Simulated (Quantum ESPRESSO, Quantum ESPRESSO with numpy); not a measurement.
Computed results, one entry a study.

```json
{"subject": "Ba2SeO (invented, CuAu-ordered zincblende type): polar coupling, polarons and model mobilities", "lattice_ang": [[4.6854, 0.0, 0.0], [0.0, 4.6854, 0.0], [0.0, 0.0, 6.5423]], "atoms": [["O", 0.0, 0.0, 0.0], ["Se", 0.5, 0.5, 0.5], ["Ba", 0.0, 0.5, 0.1884], ["Ba", 0.5, 0.0, 0.8116]], "method": "DFT PBE, scalar-relativistic, plane waves, GBRV ultrasoft pseudopotentials", "program": "Quantum ESPRESSO 7.5 and Quantum ESPRESSO with numpy post-processing", "settings_of_one_run": "cutoff 45 Ry, 6×6×4 k-mesh, fixed occupations, acoustic sum rule “simple”, q direction (0, 0, 1)", "notes": "The structure was built from a prototype and need not be the compound’s stable phase. The continuum model cannot tell whether a carrier traps itself on a few atoms, as holes do in many halides and oxides. Two models stand side by side: the polaron model dresses the carrier and counts polar modes alone, while the relaxation-time model keeps the bare mass and adds acoustic and impurity scattering, so their mobilities need not agree. Hellwarth’s formula also reads low where kT is well under the phonon energy, by about 3kT/2ħω. These are closed-form models on parabolic, isotropic bands, good for trends. They leave out intervalley, optical deformation and piezoelectric scattering, so where polar coupling is weak the mobilities can be several times too high, for holes up to ten times. Semilocal functionals usually give gaps that are too small, and light masses that are too light along with them. Spin–orbit coupling is left out, which can shift and split bands of the heavier elements. The structure was built on a prototype and is not known to exist; its stability against other structures was not tested.", "results": {"electron_polaron": "α = 1.7, binding 59.8 meV, Hellwarth mobility (polar modes) 38 cm²/Vs at 300 K", "hole_polaron": "α = 4.02, binding 147 meV, Hellwarth mobility (polar modes) 1.57 cm²/Vs at 300 K", "electron_mobility_model_300_k_1e17_cm_minus3": "60.8 cm²/Vs", "electron_hydrogenic_level": "58.9 meV, effective-mass donor or acceptor, conductivity mass and static constant", "electron_bohr_radius": "12.6 Å"}}
```

Measured cost of this study's runs, whether or not they are used above (PBE, Ba2SeO, 4 atoms, cutoff 45 Ry), on shared hosts:

| program | run | k-mesh | dense mesh | hardware | runs | wall time |
| --- | --- | --- | --- | --- | --- | --- |
| Quantum ESPRESSO's pw.x | SCF | 4×4×4 | – | 4 MPI ranks of Arm Neoverse V1 | 1 | 22 s |
| Quantum ESPRESSO's pw.x | cell relaxation | 6×6×4 | – | 4 MPI ranks of Arm Neoverse V1 | 1 | 10 min |
| Quantum ESPRESSO's pw.x | SCF | 6×6×4 | – | 4 MPI ranks of Arm Neoverse V1 | 1 | 35 s |
| Quantum ESPRESSO's pw.x | states at fixed density | 12×12×10 | 12×12×10 | 4 MPI ranks of Arm Neoverse V1 | 1 | 96 s |
| Quantum ESPRESSO's pw.x | bands at fixed density | – | – | 4 MPI ranks of Arm Neoverse V1 | 10 | 3.1 to 94 s each |
| Quantum ESPRESSO's pw.x | relaxation of atoms | 4×4×4 | – | 4 MPI ranks of Arm Neoverse V1 | 6 | 83 s to 1.8 min each |
| Quantum ESPRESSO's ph.x | phonons by linear response | 6×6×4 | – | 4 MPI ranks of Arm Neoverse V1 | 1 | 15 min |
| Quantum ESPRESSO's dynmat.x | zone-centre modes, IR and Raman | 6×6×4 | – | 1 thread of Arm Neoverse V1 | 3 | 0.46 s each |

Each time is that of one step. Some steps read the files of earlier runs, which need not all be listed here.

[Launcher and loader lines and one remark on files are left out of these logs.]

[Logs are printed without paths, hosts, clocks, repeated set-up lines and the standing remarks that a program may print on its own settings, such as how far it seeks lower states.]

[Hosts, paths, dates, database ids (printed as entryN), source tags and the programs' standing remarks are cut or masked in the printed files.]
